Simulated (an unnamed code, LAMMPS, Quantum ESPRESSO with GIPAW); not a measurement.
# Melt-quench, DFT and GIPAW on a model silicate glass

Which local units give which NMR lines? A small periodic model is made and every site computed. The system is a silicate glass of 32 atoms, Si8Ba4O20.

### 1. A classical quench

A glass has no crystal structure to start from, so one is made by melting and cooling.

8 SiO2 and 4 BaO are placed at random in a cube, melted at 3500 K and cooled at 20 K/ps under a pair potential with partial charges, then annealed from 600 K and put through a short minimisation. The parameters are a working set for making starting structures, not a validated force field for this composition.

Contents of glass.data:

```
glass

32 atoms
3 atom types

0 8.0825 xlo xhi
0 8.0825 ylo yhi
0 8.0825 zlo zhi

Masses

1 28.085 # Si
2 137.327 # Ba
3 15.999 # O

Atoms # charge

1 1 2.4000 0.3853 6.1859 5.5109
2 1 2.4000 3.2303 0.9343 4.7096
3 1 2.4000 1.4261 1.2238 2.8712
4 1 2.4000 0.8049 7.5608 0.3784
5 1 2.4000 4.4658 5.8954 4.8528
6 1 2.4000 2.6755 7.9247 2.7519
7 1 2.4000 2.9220 3.0064 2.6206
8 1 2.4000 5.4627 6.9871 6.6465
9 2 1.2000 6.8676 6.1932 0.2544
10 2 1.2000 2.1312 1.6209 0.2565
11 2 1.2000 6.1078 2.1391 6.9679
12 2 1.2000 6.1906 3.5421 4.8621
13 3 -1.2000 0.9485 4.1081 6.2210
14 3 -1.2000 1.5133 4.4885 3.9107
15 3 -1.2000 3.6962 3.0251 7.1418
16 3 -1.2000 6.3119 5.4907 4.4670
17 3 -1.2000 2.6118 6.1814 1.0071
18 3 -1.2000 4.4215 2.2019 5.0890
19 3 -1.2000 7.8003 2.3837 2.0250
20 3 -1.2000 4.0899 0.1962 1.1857
21 3 -1.2000 7.9202 6.9586 2.9257
22 3 -1.2000 5.2825 1.5913 2.7434
23 3 -1.2000 0.6477 3.7475 0.0950
24 3 -1.2000 1.5789 6.1080 7.5918
[... 5 lines left out ...]
30 3 -1.2000 3.0907 6.2572 3.7945
31 3 -1.2000 7.7765 1.9077 7.5088
32 3 -1.2000 4.8688 4.5253 2.4097
```

Contents of in.glass:

```
units metal
atom_style charge
boundary p p p
read_data glass.data
pair_style hybrid/overlay coul/dsf 0.25 8.0 pedone 5.5
pair_coeff * * coul/dsf
pair_coeff 1 1 pedone 0 1 1 20 # Si-Si
pair_coeff 1 2 pedone 0 1 1 20 # Si-Ba
pair_coeff 1 3 pedone 0.340554 2.0067 2.1 1 # Si-O
pair_coeff 2 2 pedone 0 1 1 20 # Ba-Ba
pair_coeff 2 3 pedone 0.065011 1.547596 3.39341 5 # Ba-O
pair_coeff 3 3 pedone 0.042395 1.379316 3.618701 22 # O-O
neigh_modify every 1 delay 0 check yes one 4000
minimize 1e-6 1e-6 300 3000
reset_timestep 0
timestep 0.001
velocity all create 3500 6408 mom yes rot yes
thermo_style custom step temp pe press vol density
thermo 5000
fix 1 all nvt temp 3500 3500 0.1
run 20000
unfix 1
timestep 0.002
thermo 6666
dump 1 all custom 16000 quench.dump id type xs ys zs
dump_modify 1 sort id
fix 2 all nvt temp 3500 300 0.1
run 80000
unfix 2
undump 1
thermo 2500
fix 3 all npt temp 600 300 0.1 iso 1.0 1.0 1.0
run 15000
unfix 3
fix 4 all box/relax iso 0.0
minimize 1e-10 1e-8 2000 20000
write_dump all custom final.dump id type xs ys zs modify sort id
```

Launch:

```console
lmp -in in.glass -log none -nocite
```

Numbers of over 12 decimals in the logs are rounded to 6 here.

Log:

```text
LAMMPS
  orthogonal box = (0 0 0) to (8.0825 8.0825 8.0825)
  32 atoms
   Step          Temp          E_pair         E_mol          TotEng         Press
         0   0             -158.02421      0             -158.02421      338682.85
        81   0             -475.42219      0             -475.42219     -5381.1812
Minimization stats:
  Stopping criterion = linesearch alpha is zero
  Energy initial, next-to-last, final =
     -158.024205124224  -475.422192499669  -475.422192499669
   Step          Temp          PotEng         Press          Volume        Density
         0   3500          -475.42219      22989.929      528.00391      3.4404602
      5000   3181.4362     -458.71068      56683.992      528.00391      3.4404602
     10000   3939.0648     -461.09171      33772.973      528.00391      3.4404602
     15000   3851.4626     -463.29681      3260.1047      528.00391      3.4404602
     20000   2856.4353     -463.15806     -18904.964      528.00391      3.4404602
   Step          Temp          PotEng         Press          Volume        Density
     20000   2856.4353     -463.15806     -18904.964      528.00391      3.4404602
     26664   3679.1513     -464.47903      86717.338      528.00391      3.4404602
     33330   3219.1803     -463.81743     -4063.7189      528.00391      3.4404602
     39996   2649.9006     -465.41616     -13311.721      528.00391      3.4404602
     46662   2789.7293     -464.4531      -2576.882       528.00391      3.4404602
     53328   2073.6606     -469.40564      9622.6787      528.00391      3.4404602
     59994   1902.316      -472.04066      38814.224      528.00391      3.4404602
     66660   1419.8654     -471.99199      10541.757      528.00391      3.4404602
     73326   1326.9957     -473.39746      11208.939      528.00391      3.4404602
     79992   1049.8223     -474.92301     -4813.8769      528.00391      3.4404602
     86658   844.75348     -475.92657     -12744.328      528.00391      3.4404602
     93324   602.09578     -476.85116      692.14877      528.00391      3.4404602
     99990   294.77953     -477.74521     -21697.932      528.00391      3.4404602
    100000   366.25088     -477.95018     -28573.738      528.00391      3.4404602
   Step          Temp          PotEng         Press          Volume        Density
    100000   366.25088     -477.95018     -28573.738      528.00391      3.4404602
    102500   394.15575     -477.50164      678.2964       495.93857      3.6629062
    105000   507.26292     -477.50977     -9341.1607      494.1756       3.6759735
    107500   429.8875      -478.2859      -3483.02        489.75184      3.7091774
    110000   354.04122     -477.84585     -7181.5149      494.02089      3.6771247
    112500   364.8189      -478.37976     -2163.9932      491.00976      3.6996748
    115000   291.31229     -478.16396     -15858.402      496.20357      3.66095
WARNING: Energy due to 1 extra global DOFs will be included in minimizer energies
   Step          Temp          PotEng         Press          Volume        Density
    115000   291.31229     -478.16396     -15858.402      496.20357      3.66095
    115275   291.31229     -479.53676      2640.4811      485.9015       3.7385694
Minimization stats:
  Stopping criterion = energy tolerance
  Energy initial, next-to-last, final =
     -478.163959992103   -479.53675884165  -479.536758879072
```

### 2. Relaxing the model

NMR parameters follow bond lengths and angles closely, so the start is relaxed by DFT first. Cell and atoms are free.

This step: DFT, PBE, plane waves, PAW, scalar-relativistic, relaxation; PAW set soft_1 (unnamed code).

Contents of input.yaml:

```yaml
crystal:
  lattice:
    - [7.8616929629, 0.0, 0.0]
    - [0.0, 7.8616929629, 0.0]
    - [0.0, 0.0, 7.8616929629]
  atoms:
    - { symbol: Si, position: [0.488352, 0.565327, 0.763228] }
    - { symbol: Si, position: [0.760859, 0.788189, 0.891117] }
    - { symbol: Si, position: [0.312762, 0.53562, 0.110287] }
    - { symbol: Si, position: [0.715452, 0.921691, 0.249444] }
    - { symbol: Si, position: [0.224861, 0.115292, 0.50555] }
    - { symbol: Si, position: [0.564903, 0.613734, 0.405615] }
    - { symbol: Si, position: [0.113192, 0.869149, 0.208138] }
    - { symbol: Si, position: [0.035902, 0.050326, 0.847013] }
    - { symbol: Ba, position: [0.885728, 0.387301, 0.149501] }
    - { symbol: Ba, position: [0.436995, 0.111607, 0.942481] }
    - { symbol: Ba, position: [0.062073, 0.567092, 0.619993] }
    - { symbol: Ba, position: [0.741421, 0.213357, 0.584701] }
    - { symbol: O, position: [0.662043, 0.854707, 0.059921] }
    - { symbol: O, position: [0.606752, 0.814999, 0.381229] }
    - { symbol: O, position: [0.248434, 0.35266, 0.112971] }
    - { symbol: O, position: [0.701315, 0.116193, 0.250328] }
    - { symbol: O, position: [0.085189, 0.255098, 0.475852] }
    - { symbol: O, position: [0.154065, 0.006224, 0.685558] }
    - { symbol: O, position: [0.898245, 0.654525, 0.926547] }
    - { symbol: O, position: [0.617768, 0.724796, 0.767507] }
    - { symbol: O, position: [0.18915, 0.679603, 0.199264] }
    - { symbol: O, position: [0.486712, 0.552334, 0.224518] }
    - { symbol: O, position: [0.40254, 0.174576, 0.56096] }
    - { symbol: O, position: [0.996998, 0.240722, 0.852829] }
    - { symbol: O, position: [0.117353, 0.964798, 0.02137] }
    - { symbol: O, position: [0.345595, 0.598415, 0.910102] }
    - { symbol: O, position: [0.915817, 0.867628, 0.263621] }
    - { symbol: O, position: [0.740153, 0.527154, 0.443717] }
    - { symbol: O, position: [0.580645, 0.402498, 0.82411] }
    - { symbol: O, position: [0.85397, 0.95523, 0.817975] }
    - { symbol: O, position: [0.213126, 0.977872, 0.348804] }
    - { symbol: O, position: [0.430986, 0.575413, 0.563153] }
  symmetry: { detect: false }
kpoints:
  mp_grid: { grid: [2, 2, 2] }
scf:
  occupations: { method: fermi_dirac, width: 0.05 }
hamiltonian:
  xc: pbe
  pseudopotentials: { kind: paw, paw: { folder: soft_1 } }
output:
  forces: true
  stress: true
relax:
  f_tol: 0.04
  max_steps: 100
  escape_saddle: false
  cell: { stress_tol: 0.4, fix: [] }
```

Launch:

```console
dft run input.yaml --threads 4 --pin off --max-ram 14336MiB --backend cpu --events-out ev --progress --plain --runs-dir out
```

Log:

```text
Engine: dft, aarch64-unknown-linux-gnu
Pseudopotentials: kind: paw
Pseudopotential: Si, paw, valence charge 4, recommended cutoff 420 eV (normal), soft_1/Si.paw
Pseudopotential: Ba, paw, valence charge 10, recommended cutoff 420 eV (normal), soft_1/Ba.paw
Pseudopotential: O, paw, valence charge 6, recommended cutoff 420 eV (normal), soft_1/O.paw
Functional definition: PBE
  parameter kappa = 0.804
  parameter beta = 0.066725
  exchange = pbe_x(kappa = kappa, mu = beta*pi^2/3)
  correlation = pbe_c(beta = beta)
Crystal: 32 atoms, lattice volume = 485.901 Å³
Basis set: ecut = 420 eV, 9459 PW (Γ), exchange–correlation on 108×108×108 points (8 copies of the dense FFT grid, shifted against one another)
Bands: 128, of which v1, the nominal top of the filled ones, is band 96 counted from 1 (95 counted from 0)
Symmetry: 1 space group operations
k-points: 8
Non-local potential: Si, projectors of the file, l = 0: 2, l = 1: 2, l = 2: 1
Non-local potential: Ba, projectors of the file, l = 0: 3, l = 1: 2, l = 2: 2, l = 3: 2
Non-local potential: O, projectors of the file, l = 0: 2, l = 1: 2, l = 2: 1
PAW form: soft (Blöchl's): semilocal exchange-correlation on the pseudo side does not see the compensation charge
PAW one-centre angular grid: Si, 110 points (default); XC on 64 Gauss nodes
PAW one-centre angular grid: Ba, 194 points (default); XC on 64 Gauss nodes
PAW one-centre angular grid: O, 110 points (default); XC on 64 Gauss nodes
Initial density: superposition of atomic densities (chi_scale 0.1, normalization cell, long waves kept (reshape's long-wave potential 0.41 eV rms))
Initial wavefunctions: pseudopotential atomic-orbital guess
Functional: x = pbe(κ = 0.804, μ = 0.219515), c = pbe(β = 0.066725)
SCF iter   1: F=—  HF=-40289.705451 eV  |F-HF|=—  |Δ(HF+E_count)|=         —  Δρ=8.04e-2  dr2=5.05e1  ethr=3.10e-3  ⟨swp⟩=9.9  Hψ=6014  notcnv=0  defer=146
preconditioner: auto → Resta (q_TF=auto, 2.337 Å⁻¹)  ε∞=4.1  [insulator: Δε(μ)=2.321 eV  Ē_g=13.070 eV  σ=0.050 eV  W_gap=1.00  n_scr=92 (ndim 8)  ℏωp=22.9 eV  f_vac=0.001  D(μ)=0.00/eV (n_scr^D=0)  ε∞_Penn≈4.1]
SCF iter   2: F=—  HF=-40277.514288 eV  |F-HF|=—  |Δ(HF+E_count)|=    1.22e1  Δρ=3.82e-2  dr2=1.38e1  ethr=3.10e-3  ⟨swp⟩=4.0  Hψ=2072  notcnv=0  defer=196
SCF iter   3: F=—  HF=-40273.818861 eV  |F-HF|=—  |Δ(HF+E_count)|=    3.70e0  Δρ=1.70e-2  dr2=3.11e0  ethr=3.10e-3  ⟨swp⟩=4.5  Hψ=1890  notcnv=0  defer=207
SCF iter   4: F=—  HF=-40272.995800 eV  |F-HF|=—  |Δ(HF+E_count)|=   8.23e-1  Δρ=6.65e-3  dr2=2.09e-1  ethr=1.62e-3  ⟨swp⟩=6.0  Hψ=1774  notcnv=0  defer=208
SCF iter   5: F=—  HF=-40273.020199 eV  |F-HF|=—  |Δ(HF+E_count)|=   2.44e-2  Δρ=4.29e-3  dr2=7.33e-2  ethr=1.09e-4  ⟨swp⟩=4.2  Hψ=2003  notcnv=0  defer=207
SCF iter   6: F=—  HF=-40273.016279 eV  |F-HF|=—  |Δ(HF+E_count)|=   3.92e-3  Δρ=7.00e-4  dr2=3.05e-3  ethr=3.82e-5  ⟨swp⟩=2.0  Hψ=1597  notcnv=0  defer=207
SCF iter   7: F=—  HF=-40273.019586 eV  |F-HF|=—  |Δ(HF+E_count)|=   3.31e-3  Δρ=4.08e-4  dr2=6.31e-4  ethr=1.59e-6  ⟨swp⟩=2.0  Hψ=1546  notcnv=0  defer=207
SCF iter   8: F=—  HF=-40273.019635 eV  |F-HF|=—  |Δ(HF+E_count)|=   4.91e-5  Δρ=1.39e-4  dr2=8.70e-5  ethr=3.29e-7  ⟨swp⟩=2.0  Hψ=1491  notcnv=0  defer=207
SCF iter   9: F=—  HF=-40273.020150 eV  |F-HF|=—  |Δ(HF+E_count)|=   5.16e-4  Δρ=3.97e-5  dr2=9.06e-6  ethr=4.53e-8  ⟨swp⟩=2.0  Hψ=1664  notcnv=0  defer=207
SCF iter  10: F=—  HF=-40273.020162 eV  |F-HF|=—  |Δ(HF+E_count)|=   1.12e-5  Δρ=3.58e-5  dr2=4.78e-6  ethr=4.72e-9  ⟨swp⟩=2.0  Hψ=1551  notcnv=0  defer=207
SCF iter  11: F=—  HF=-40273.020162 eV  |F-HF|=—  |Δ(HF+E_count)|=   7.90e-8  Δρ=6.51e-6  dr2=2.72e-7  ethr=2.49e-9  ⟨swp⟩=2.0  Hψ=1465  notcnv=0  defer=207
SCF iter  12: F=-40273.020162 eV  HF=-40273.020162 eV  |F-HF|=2.05e-8  |Δ(HF+E_count)|=   2.82e-7  Δρ=4.41e-6  dr2=8.03e-8  ethr=5.21e-11  ⟨swp⟩=5.0  Hψ=3701  notcnv=0
[...]
SCF converged after 4 iterations
Free energy (F): -40276.174058 eV
Harris-Foulkes:  -40276.174058 eV  (|F-HF|=3.75e-9)
Internal energy: -40276.174058 eV  (E = F + TS)
E sigma→0 (E₀):  -40276.174058 eV
Fermi energy:    6.933254 eV
--- Per-component energies (eV) ---
  E_band       = -628.973713
  E_kinetic    = 4414.486386
  E_local      = -10745.274951  (includes V_loc(G=0)·N_el)
  E_nonlocal   = 1591.979825
  E_hartree    = 3958.667476
  E_xc         = -2694.442580
  E_vxc        = -2745.299994  (∫ρ·V_xc dr)
  E_paw        = -28140.090763  (= ΣΔE_a)
  E_vpaw       = -1062.214974  (= ΣTr[D̂ρ^β])
  E_aug_tail   = 0.016117  (compensation charges beyond the density's cutoff)
  E_ewald      = -8661.515568
  E_smearing   = -0.000000  (= −TS)
  E_closure    = 0.000000  (closes the sum)
  Σ components = -40276.174058   (vs F -40276.174058, Δ=0.00e0)
--- Forces (eV/Å), atoms counted from 1 ---
  atom   1  Si     0.00340444    -0.00475522    -0.00137889
  atom   2  Si     0.00785098    -0.00893533     0.01130124
  atom   3  Si    -0.00543185     0.00697754     0.00067191
  atom   4  Si    -0.00280885     0.00558791     0.00004964
  atom   5  Si    -0.01078834    -0.00753681     0.00782718
  atom   6  Si     0.01862469     0.00796871     0.00196149
  atom   7  Si    -0.00691697    -0.00935717    -0.00061581
  atom   8  Si    -0.00209138     0.01819585    -0.00694656
  atom   9  Ba     0.00679013    -0.00733704    -0.00173978
  atom  10  Ba    -0.00229323     0.00251078    -0.00224769
  atom  11  Ba    -0.00412645     0.00095240     0.00414951
  atom  12  Ba     0.01213189     0.00094943     0.00319104
  atom  13  O      0.00364830    -0.00394994    -0.00575118
  atom  14  O      0.00473349    -0.00140811    -0.00955921
[...]
atom  28  O     -0.00939855     0.00851139    -0.00752352
  atom  29  O     -0.00428642     0.00879730    -0.00220285
  atom  30  O      0.00262598    -0.00759669    -0.00326225
  atom  31  O     -0.00060099     0.00073273    -0.00066728
  atom  32  O      0.00125474     0.00317973    -0.00664256
  max |Σ_I F_I| component: 4.64e-6 eV/Å
--- Stress (GPa, compression-positive) ---
        0.000650       0.026535      -0.014779
        0.026534       0.000725       0.019012
       -0.014778       0.019010      -0.052951
  P = ⅓ Tr σ = -0.0172 GPa (-0.172 kbar)
--- Relaxed structure (15 steps of the walk, 14 accepted, 2 SCFs on fresh bases) ---
  F+E_penalty+E_count = -40276.17405812 eV   max|allowed force component| = 1.862e-2 eV/Å   (the final SCF, on the basis selected at the relaxed cell)
  cell:  # Å, volume = 492.1801 Å³
    - [8.038127, 0.334535, -0.246796]
    - [0.334535, 8.168760, 0.234011]
    - [-0.246796, 0.234011, 7.523407]
  atoms:
    - { symbol: Si, position: [0.504990, 0.575574, 0.773676] }
    - { symbol: Si, position: [0.785976, 0.773869, 0.882218] }
    - { symbol: Si, position: [0.313667, 0.566453, 0.096797] }
    - { symbol: Si, position: [0.739591, 0.910662, 0.256887] }
    - { symbol: Si, position: [0.202019, 0.107847, 0.521450] }
    - { symbol: Si, position: [0.585855, 0.616703, 0.401104] }
    - { symbol: Si, position: [0.117373, 0.885670, 0.231012] }
    - { symbol: Si, position: [0.010424, 0.046039, 0.831840] }
    - { symbol: Ba, position: [0.901487, 0.368827, 0.126386] }
    - { symbol: Ba, position: [0.419101, 0.154258, 0.984526] }
    - { symbol: Ba, position: [0.068495, 0.501852, 0.625772] }
    - { symbol: Ba, position: [0.675790, 0.216200, 0.565887] }
    - { symbol: O, position: [0.708853, 0.824751, 0.069455] }
    - { symbol: O, position: [0.622627, 0.813490, 0.392627] }
    - { symbol: O, position: [0.240755, 0.390410, 0.096392] }
    - { symbol: O, position: [0.685032, 0.104790, 0.234429] }
    - { symbol: O, position: [0.049550, 0.238586, 0.442977] }
    - { symbol: O, position: [0.143652, -0.016766, 0.690694] }
    - { symbol: O, position: [0.930873, 0.629236, 0.897348] }
    - { symbol: O, position: [0.618977, 0.732495, 0.766874] }
    - { symbol: O, position: [0.190834, 0.700145, 0.196313] }
    - { symbol: O, position: [0.496127, 0.565887, 0.210869] }
    - { symbol: O, position: [0.363317, 0.186702, 0.609246] }
    - { symbol: O, position: [0.961477, 0.240117, 0.817800] }
    - { symbol: O, position: [0.093499, 0.995149, 0.038555] }
    - { symbol: O, position: [0.338300, 0.630805, 0.884773] }
    - { symbol: O, position: [0.940178, 0.869377, 0.324671] }
    - { symbol: O, position: [0.759183, 0.502001, 0.437719] }
    - { symbol: O, position: [0.588136, 0.398811, 0.853005] }
    - { symbol: O, position: [0.838436, 0.951554, 0.791240] }
    - { symbol: O, position: [0.245716, 0.977518, 0.359891] }
    - { symbol: O, position: [0.449068, 0.575116, 0.554972] }
```

The job ended after 2.8 min (4 threads of Arm Neoverse V1, shared host; peak memory 1.7 GiB).

Relaxation path:

| step | energy less that of the first step (eV) | largest force component (eV/Å) | pressure (GPa) | volume (Å³) |
| --- | --- | --- | --- | --- |
| 1 | 0.0000 | 3.1670 | 6.52 | 485.90 |
| 2 | -1.6395 | 1.6867 | 4.69 | 482.01 |
| 3 | -2.4637 | 0.8508 | 1.08 | 493.90 |
| 4 | -2.7366 | 0.4832 | 0.67 | 491.87 |
| 5 | -2.8848 | 0.4735 | -0.38 | 497.70 |
| 6 | -3.0034 | 0.2385 | 0.00 | 493.55 |
| 7 | -2.9385 | 1.4725 | 0.40 | 487.34 |
| 8 | -3.0516 | 0.1160 | 0.03 | 491.46 |
| 9 | -3.0519 | 0.3247 | 0.00 | 491.62 |
| 10 | -3.0636 | 0.0948 | 0.09 | 488.63 |
| 11 | -3.0689 | 0.0577 | -0.03 | 490.22 |
| 12 | -3.0722 | 0.0185 | 0.01 | 489.69 |
| 13* | -3.1412 | 0.0188 | 0.22 | 489.69 |
| 14 | -3.1362 | 0.0872 | -0.12 | 493.77 |
| 15 | -3.1451 | 0.0572 | -0.06 | 492.54 |
| 16 | -3.1482 | 0.0186 | -0.02 | 492.18 |
| 17* | -3.1539 | 0.0186 | -0.02 | 492.18 |

Relaxation steps marked * repeat the geometry before them on a plane-wave basis chosen anew for their cell, so energy and pressure can jump there. Relaxation step 7 was tried and not accepted.

| cell as run | before | after | change |
| --- | --- | --- | --- |
| a (Å) | 7.862 | 8.049 | +2.4 % |
| b (Å) | 7.862 | 8.179 | +4.0 % |
| c (Å) | 7.862 | 7.531 | -4.2 % |
| α (°) | 90.00 | 86.66 | -3.7 % |
| β (°) | 90.00 | 93.56 | +4.0 % |
| γ (°) | 90.00 | 85.33 | -5.2 % |
| volume (Å³/atom) | 15.18 | 15.38 | +1.3 % |

The atoms that moved most (Å, as changes of fractional coordinates times the final cell):

| atom | dx | dy | dz | length |
| --- | --- | --- | --- | --- |
| Ba12 | -0.522 | -0.003 | -0.125 | 0.537 |
| Ba11 | 0.028 | -0.529 | 0.027 | 0.531 |
| O23 | -0.323 | 0.097 | 0.376 | 0.505 |
| Ba10 | -0.140 | 0.352 | 0.331 | 0.503 |
| O27 | 0.181 | 0.037 | 0.454 | 0.490 |
| O13 | 0.364 | -0.227 | 0.053 | 0.432 |
| O19 | 0.261 | -0.202 | -0.234 | 0.405 |
| O17 | -0.284 | -0.155 | -0.242 | 0.404 |

The relaxed structure:

```cif
data_structure
_symmetry_space_group_name_H-M 'P 1'
_symmetry_Int_Tables_number 1
_cell_length_a 8.0489
_cell_length_b 8.1790
_cell_length_c 7.5311
_cell_angle_alpha 86.659
_cell_angle_beta 93.558
_cell_angle_gamma 85.326
_cell_volume 492.18
loop_
_atom_site_label
_atom_site_type_symbol
_atom_site_fract_x
_atom_site_fract_y
_atom_site_fract_z
_atom_site_occupancy
Si1 Si 0.50499 0.57557 0.77368 1
Si2 Si 0.78598 0.77387 0.88222 1
Si3 Si 0.31367 0.56645 0.09680 1
Si4 Si 0.73959 0.91066 0.25689 1
Si5 Si 0.20202 0.10785 0.52145 1
Si6 Si 0.58585 0.61670 0.40110 1
Si7 Si 0.11737 0.88567 0.23101 1
Si8 Si 0.01042 0.04604 0.83184 1
Ba9 Ba 0.90149 0.36883 0.12639 1
Ba10 Ba 0.41910 0.15426 0.98453 1
Ba11 Ba 0.06849 0.50185 0.62577 1
Ba12 Ba 0.67579 0.21620 0.56589 1
O13 O 0.70885 0.82475 0.06946 1
O14 O 0.62263 0.81349 0.39263 1
O15 O 0.24075 0.39041 0.09639 1
O16 O 0.68503 0.10479 0.23443 1
O17 O 0.04955 0.23859 0.44298 1
O18 O 0.14365 0.98323 0.69069 1
O19 O 0.93087 0.62924 0.89735 1
O20 O 0.61898 0.73249 0.76687 1
O21 O 0.19083 0.70015 0.19631 1
O22 O 0.49613 0.56589 0.21087 1
O23 O 0.36332 0.18670 0.60925 1
O24 O 0.96148 0.24012 0.81780 1
O25 O 0.09350 0.99515 0.03855 1
O26 O 0.33830 0.63081 0.88477 1
O27 O 0.94018 0.86938 0.32467 1
O28 O 0.75918 0.50200 0.43772 1
O29 O 0.58814 0.39881 0.85300 1
O30 O 0.83844 0.95155 0.79124 1
O31 O 0.24572 0.97752 0.35989 1
O32 O 0.44907 0.57512 0.55497 1
```

(Continued in part 2 of 3.)

[Banner, clock, file and message-heading lines were taken out of the pw.x and gipaw.x logs.]

[Logs are printed without paths, hosts, clocks, repeated set-up lines and the standing remarks that a program may print on its own settings, such as how far it seeks lower states.]

[Hosts, paths, dates, database ids (printed as entryN), source tags and the programs' standing remarks are cut or masked in the printed files.]

[Where a shifted k mesh is named, it is that of the shielding runs; field gradients and relaxations by the unnamed code can have run on the unshifted mesh.]

[This study's Quantum ESPRESSO runs used a patched development version (8.0dev).]
